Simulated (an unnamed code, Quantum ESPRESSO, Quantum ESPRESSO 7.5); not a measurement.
**STM maps of hBN, 4×4 cell, one N replaced by O**

Aim: filled- and empty-state images of hBN, 4×4 cell, one N replaced by O in the Tersoff-Hamann picture.

Program: Quantum ESPRESSO 7.5. Level of theory: plane-wave DFT, LDA, GBRV ultrasoft pseudopotentials (geometry and cross-check by the unnamed code with PAW datasets; geometry under PBE). Results are calculated unless marked as measured.

Most raw output is cut from this account.

### Step 1. Starting point

The cell holds 32 atoms: 1 O, 15 N and 16 B. Cell: a = 10.048 Å, b = 10.048 Å, c = 15.000 Å, α = 90.0°, β = 90.0°, γ = 120.0°. It derives from BN. Vacuum lies along c.

Structure file:

```
CELL_PARAMETERS angstrom
10.04800 0.00000 0.00000
-5.02400 8.70182 0.00000
0.00000 0.00000 15.00000
ATOMIC_POSITIONS crystal
O 0.16667 0.08333 0.50000
N 0.16667 0.33333 0.50000
N 0.16667 0.58333 0.50000
N 0.16667 0.83333 0.50000
N 0.41667 0.08333 0.50000
N 0.41667 0.33333 0.50000
N 0.41667 0.58333 0.50000
N 0.41667 0.83333 0.50000
N 0.66667 0.08333 0.50000
N 0.66667 0.33333 0.50000
N 0.66667 0.58333 0.50000
N 0.66667 0.83333 0.50000
N 0.91667 0.08333 0.50000
N 0.91667 0.33333 0.50000
N 0.91667 0.58333 0.50000
N 0.91667 0.83333 0.50000
B 0.08333 0.16667 0.50000
B 0.08333 0.41667 0.50000
B 0.08333 0.66667 0.50000
B 0.08333 0.91667 0.50000
B 0.33333 0.16667 0.50000
B 0.33333 0.41667 0.50000
B 0.33333 0.66667 0.50000
B 0.33333 0.91667 0.50000
B 0.58333 0.16667 0.50000
B 0.58333 0.41667 0.50000
B 0.58333 0.66667 0.50000
B 0.58333 0.91667 0.50000
B 0.83333 0.16667 0.50000
B 0.83333 0.41667 0.50000
B 0.83333 0.66667 0.50000
B 0.83333 0.91667 0.50000
```

### Step 2. Relaxation with the unnamed code

A relaxation in the unnamed code fixes the structure of this slab for the runs on it.

input.yaml reads:

```yaml
crystal:
  lattice:
    - [10.048, 0.0, 0.0]
    - [-5.024, 8.7018232572, 0.0]
    - [0.0, 0.0, 15.0]
  atoms:
    - { symbol: O, position: [0.1666666667, 0.0833333333, 0.5], spin: 1.0 }
    - { symbol: "N", position: [0.1666666667, 0.3333333333, 0.5] }
    - { symbol: "N", position: [0.1666666667, 0.5833333333, 0.5] }
    - { symbol: "N", position: [0.1666666667, 0.8333333333, 0.5] }
    - { symbol: "N", position: [0.4166666667, 0.0833333333, 0.5] }
    - { symbol: "N", position: [0.4166666667, 0.3333333333, 0.5] }
    - { symbol: "N", position: [0.4166666667, 0.5833333333, 0.5] }
    - { symbol: "N", position: [0.4166666667, 0.8333333333, 0.5] }
    - { symbol: "N", position: [0.6666666667, 0.0833333333, 0.5] }
    - { symbol: "N", position: [0.6666666667, 0.3333333333, 0.5] }
    - { symbol: "N", position: [0.6666666667, 0.5833333333, 0.5] }
    - { symbol: "N", position: [0.6666666667, 0.8333333333, 0.5] }
    - { symbol: "N", position: [0.9166666667, 0.0833333333, 0.5] }
    - { symbol: "N", position: [0.9166666667, 0.3333333333, 0.5] }
    - { symbol: "N", position: [0.9166666667, 0.5833333333, 0.5] }
    - { symbol: "N", position: [0.9166666667, 0.8333333333, 0.5] }
    - { symbol: B, position: [0.0833333333, 0.1666666667, 0.5] }
    - { symbol: B, position: [0.0833333333, 0.4166666667, 0.5] }
    - { symbol: B, position: [0.0833333333, 0.6666666667, 0.5] }
    - { symbol: B, position: [0.0833333333, 0.9166666667, 0.5] }
    - { symbol: B, position: [0.3333333333, 0.1666666667, 0.5] }
    - { symbol: B, position: [0.3333333333, 0.4166666667, 0.5] }
    - { symbol: B, position: [0.3333333333, 0.6666666667, 0.5] }
    - { symbol: B, position: [0.3333333333, 0.9166666667, 0.5] }
    - { symbol: B, position: [0.5833333333, 0.1666666667, 0.5] }
    - { symbol: B, position: [0.5833333333, 0.4166666667, 0.5] }
    - { symbol: B, position: [0.5833333333, 0.6666666667, 0.5] }
    - { symbol: B, position: [0.5833333333, 0.9166666667, 0.5] }
    - { symbol: B, position: [0.8333333333, 0.1666666667, 0.5] }
    - { symbol: B, position: [0.8333333333, 0.4166666667, 0.5] }
    - { symbol: B, position: [0.8333333333, 0.6666666667, 0.5] }
    - { symbol: B, position: [0.8333333333, 0.9166666667, 0.5] }
magnetization:
  spin_polarized: true
kpoints:
  mp_grid: { grid: [3, 3, 1] }
hamiltonian:
  xc: pbe
scf:
  occupations: { method: fermi_dirac, width: 0.05 }
  convergence: { dr2_threshold: 1.0e-08 }
relax:
  f_tol: 0.02
output:
  write_potential: true
  write_density: true
  volumetric_format: npy
```

Started as:

```bash
dft run input.yaml --threads 8 --pin off --max-ram 16384MiB --backend cpu --events-out ev --progress --plain --runs-dir out
```

Wall time 77 s (8 threads of Arm Neoverse V1, shared host); peak memory 3.6 GiB; 9.5 min of CPU time.

The steps of the relaxation:

```
step  energy less that of the first step (eV)  largest force component (eV/Å)
   1                                   0.0000                          2.1546
   2                                  -0.1196                          1.2988
   3                                  -0.1862                          0.2064
   4                                  -0.1900                          0.0506
   5                                  -0.1902                          0.0029
```

Forces are held to the 12 operations that the run works with; a distortion that breaks them can't arise in this run.

The atoms that moved most (Å):

```
atom      dx      dy     dz  length
 B17  -0.041   0.024  0.000   0.048
 B20   0.000  -0.048  0.000   0.048
 B21   0.041   0.024  0.000   0.048
 B32  -0.010  -0.006  0.000   0.012
 B22   0.000   0.012  0.000   0.012
 B24   0.010  -0.006  0.000   0.012
 N13   0.007  -0.003  0.000   0.007
  N2   0.006  -0.005  0.000   0.007
```

The relaxation lowers the energy by 6 meV an atom.

This step gave:

| Quantity | Value |
| --- | --- |
| free energy | -8858.1433 eV |
| energy at zero smearing | -8858.1086 eV |
| smearing term TS | 0.06950 eV |
| Fermi energy | 0.9411 eV |
| magnetization | 0.9730 μB |
| absolute magnetization | 1.249 μB |
| symmetry operations | 12 |

### Step 3. Self-consistent run

Both faces are alike, so no dipole correction is needed.

Level of this step: plane-wave DFT, LDA, GBRV ultrasoft pseudopotentials (Quantum ESPRESSO 7.5).

scf.in reads:

```
&control
  prefix = 'scf'
  outdir = './out'
  pseudo_dir = './pseudo'
  calculation = 'scf'
  tprnfor = .true.
/
&system
  ibrav = 0
  nat = 32
  ntyp = 3
  ecutwfc = 40
  ecutrho = 200
  occupations = 'smearing'
  smearing = 'gaussian'
  degauss = 0.01
  nspin = 2
  starting_magnetization(1) = 0.17
/
&electrons
  conv_thr = 1e-07
  mixing_beta = 0.4
  electron_maxstep = 120
  mixing_mode = 'local-TF'
/
ATOMIC_SPECIES
  O   15.9990  o_lda_v1.2.uspp.F.UPF
  N   14.0070  n_lda_v1.2.uspp.F.UPF
  B   10.8100  b_lda_v1.4.uspp.F.UPF
CELL_PARAMETERS angstrom
  10.04799999998496 0.00000000000000 0.00000000000000
  -5.02399999999248 8.70182325721302 0.00000000000000
  0.00000000000000 0.00000000000000 15.00000000000000
ATOMIC_POSITIONS crystal
  O   0.166666666667 0.083333333333 0.500000000000
  N   0.166970280130 0.332789276757 0.500000000000
  N   0.166756115350 0.583378057675 0.500000000000
  N   0.166970280130 0.834181003373 0.500000000000
  N   0.415818996627 0.083029719870 0.500000000000
  N   0.415818996627 0.332789276757 0.500000000000
  N   0.416745081916 0.583490163831 0.500000000000
  N   0.416745081916 0.833254918084 0.500000000000
[... 20 atom lines left out ...]
  B   0.832991776562 0.166787139202 0.500000000000
  B   0.833333333333 0.416666666667 0.500000000000
  B   0.832991776562 0.666204637360 0.500000000000
  B   0.831960753081 0.915980376541 0.500000000000
K_POINTS automatic
  3 3 1 0 0 0
```

Started as:

```bash
OMP_NUM_THREADS=1 mpirun -n 8 pw.x -nk 1 -in scf.in > scf.out
```

Read from the output:

```
free energy             : -5980.3307 eV
energy at zero smearing : -5980.2768 eV
Fermi energy            : 0.6752 eV
magnetization           : 0.11 μB
absolute magnetization  : 0.13 μB
```

### Step 4. Potential by pp.x

The electrostatic potential (plot_num = 11) is written and averaged over planes.

pot.in reads:

```
&inputpp
  prefix = 'scf'
  outdir = './out'
  filplot = 'pot.dat'
  plot_num = 11
/
```

Started as:

```bash
OMP_NUM_THREADS=1 mpirun -n 8 pp.x -in pot.in > pot.out
```

Read from the output:

| Item | Value |
| --- | --- |
| work function of the upper face | 1.685 eV |
| slope of the potential above | 9.46e-5 eV/Å |
| upper vacuum line continued to the top atoms, over the Fermi level | 1.684 eV |
| work function of the lower face | 1.685 eV |
| slope of the potential below | -8.05e-5 eV/Å |
| lower vacuum line continued to the bottom atoms, over the Fermi level | 1.684 eV |

Electrostatic potential energy of an electron; zero at the Fermi level. Table of potential energy, planar mean by z:

z (Å), potential energy, planar mean (eV) and a bar from the least value:
```
      0.0        1.7 ##############################
      0.5        1.7 ##############################
      1.0        1.7 ##############################
      1.5        1.7 ##############################
      2.0        1.7 ##############################
      2.5        1.7 ##############################
      3.0        1.7 ##############################
      3.5        1.7 ##############################
      4.0        1.7 ##############################
      4.5        1.7 ##############################
      5.0        1.7 ##############################
      5.5        1.6 ##############################
      6.0        1.3 ##############################
      6.5       -0.6 ############################
      7.0      -10.7 ##################
      7.5      -30.4 
      8.0      -10.7 ##################
      8.5       -0.6 ############################
      9.0        1.3 ##############################
      9.5        1.6 ##############################
     10.0        1.7 ##############################
     10.5        1.7 ##############################
     11.0        1.7 ##############################
     11.5        1.7 ##############################
     12.0        1.7 ##############################
     12.5        1.7 ##############################
     13.0        1.7 ##############################
     13.5        1.7 ##############################
     14.0        1.7 ##############################
     14.5        1.7 ##############################
```

The vacuum is flat to 0.1 meV/Å, so its level is well defined. Inside the slab the curve depends on the local part of the pseudopotentials; only the vacuum level has a meaning of its own.

### Step 5. Non-self-consistent run on a denser mesh

An energy window needs more k-points and empty bands than the ground state, and tightly converged tails in the vacuum.

nscf.in, as its differences from the input of step 3:

```diff
@@ -1,7 +1,6 @@
 &control
-  prefix = 'scf'
+  prefix = 'nscf'
   outdir = './out'
   pseudo_dir = './pseudo'
-  calculation = 'scf'
-  tprnfor = .true.
+  calculation = 'nscf'
 /
@@ -16,2 +15,3 @@
   degauss = 0.01
+  nbnd = 89
   nspin = 2
@@ -20,3 +20,3 @@
 &electrons
-  conv_thr = 1e-07
+  conv_thr = 1e-09
   mixing_beta = 0.4
@@ -24,2 +24,3 @@
   mixing_mode = 'local-TF'
+  diago_full_acc = .true.
 /
@@ -67,2 +68,2 @@
 K_POINTS automatic
-  3 3 1 0 0 0
+  5 5 1 0 0 0
```

Started as:

```bash
cp -r out/scf.save out/nscf.save
cp out/scf.xml out/nscf.xml
OMP_NUM_THREADS=1 mpirun -n 8 pw.x -nk 1 -in nscf.in > nscf.out
```

Numbers from this step:

| Property | Result |
| --- | --- |
| Fermi energy | 0.6695 eV |

### Step 6. Image for the window -1 to 0 eV

plot_num = 10 sums |ψ|² between emin and emax. In the Tersoff-Hamann picture the current is taken as proportional to this sum, best at low bias; filled states show at negative sample bias.

ildos0.in reads:

```
&inputpp
  prefix = 'nscf'
  outdir = './out'
  filplot = 'ildos0.dat'
  plot_num = 10
  emin = -0.3305
  emax = 0.6695
/
```

Started as:

```bash
OMP_NUM_THREADS=1 mpirun -n 8 pp.x -in ildos0.in > ildos0.out
```

Read from the output:

* decay constant κ of the states from -1 to 0 eV (the density falls as exp(−2κz)): 1.143 Å⁻¹

Window -1 to 0 eV. The planar mean of the window's density by height over the top atom:

```
height over the top atom (Å)  planar mean of the window's density (e/Å³)
                        1.50                                      3.4e-4
                        1.70                                      2.1e-4
                        1.90                                      1.3e-4
                        2.10                                      7.5e-5
                        2.30                                      4.5e-5
                        2.50                                      2.7e-5
                        2.70                                      1.6e-5
                        2.90                                      9.8e-6
                        3.10                                      6.1e-6
                        3.30                                      3.8e-6
                        3.50                                      2.5e-6
                        3.70                                      1.6e-6
                        3.90                                      1.1e-6
                        4.10                                      7.4e-7
                        4.30                                      5.2e-7
                        4.50                                      3.6e-7
                        4.70                                      2.5e-7
                        4.90                                      1.8e-7
```

Density over a1 and a2. Window -1 to 0 eV about the Fermi level; constant height, 2.5 Å over the top atom.

Ten even steps from '0' (0.01 × 1e-4 e/Å³) to '9' (1.23 × 1e-4 e/Å³), each cell a mean:
```
258985200145531000000013454200
479973002576420011100025764101
699741014664100123200135652002
787410024431002444200124420014
654100122100134554200012100024
331000010001356654210000000123
110000000013445443100000000112
000000000112222221100000000000
000000000000000000000000000000
000000000000000000000000000000
000000001223221000000000000000
000000013566532000000000000000
000000124676420000000000000000
000000023442100000000000000000
111100001100001111000000000000
334321000011344321000000000001
567753222356775321000000000023
799976556799864210000000000124
789987678998531000000000000124
567777777753100000000000000012
346677654210000000000000000001
246776531001221100000001222000
```
Columns: a1 from 0 to 0.979; rows upwards: a2 from 0 to 0.979.

Density of the states in the window in the ca plane at fractional y = 0.083, with atoms of O and N within 0.2 Å of it.

Ten steps, logarithmic in the rise over the least value, from '0' (-0.01 × 1e-2 Å⁻³) to '9' (3.84 × 1e-2 Å⁻³), each cell a mean:
```
000000000000000011222122110000000000000000
000000000000000000111111000000000000000000
000000000000000000011011000000000000000000
000000000000000001111011100000000000000000
000000000000000001111011100000000000000000
000000000000000001111011100000000000000000
000000000000000000111111100000000000000000
000000000000000000123231100000000000000000
000000000000000000122121100000000000000000
000000000000000000111011100000000000000000
000000000000000001111011100000000000000000
000000000000000001111011100000000000000000
000000000000000000111011100000000000000000
000000000000000000011111000000000000000000
000000000000000001121121110000000000000000
000000000000000112232133211000000000000000
000000000000000112332133221100000000000000
000000000000001111221012211100000000000000
000000000000001111145453111100000000000000
000000000010001110279995200011000000000000
000000000000001110268784100011000000000000
000000000000001111122121111100000000000000
000000000000000112232123221100000000000000
000000000000000112332133211100000000000000
```
Columns run along c (15.0 Å), rows up along a (10.0 Å). Atoms in or near the plane, at fractional coordinates: O at (0.50, 0.17), N at (0.50, 0.42), N at (0.50, 0.67), N at (0.50, 0.92).

Shared out to the nearest atoms, the density of the states in the window (by size) has 77 % on B; its largest share on one atom is 13 % (B24), and it takes 12 of the 32 atoms to pass 80 %.

[end of part 1 of 3]

[Logs are printed without paths, hosts, clocks, repeated set-up lines and the standing remarks that a program may print on its own settings, such as how far it seeks lower states.]

[Hosts, paths, dates, database ids (printed as entryN), source tags and the programs' standing remarks are cut or masked in the printed files.]

[Maps of the electrostatic potential energy from the unnamed code leave out the sawtooth potential of an applied field or a dipole correction, so their vacuum need not be flat; planar profiles and work functions include it.]
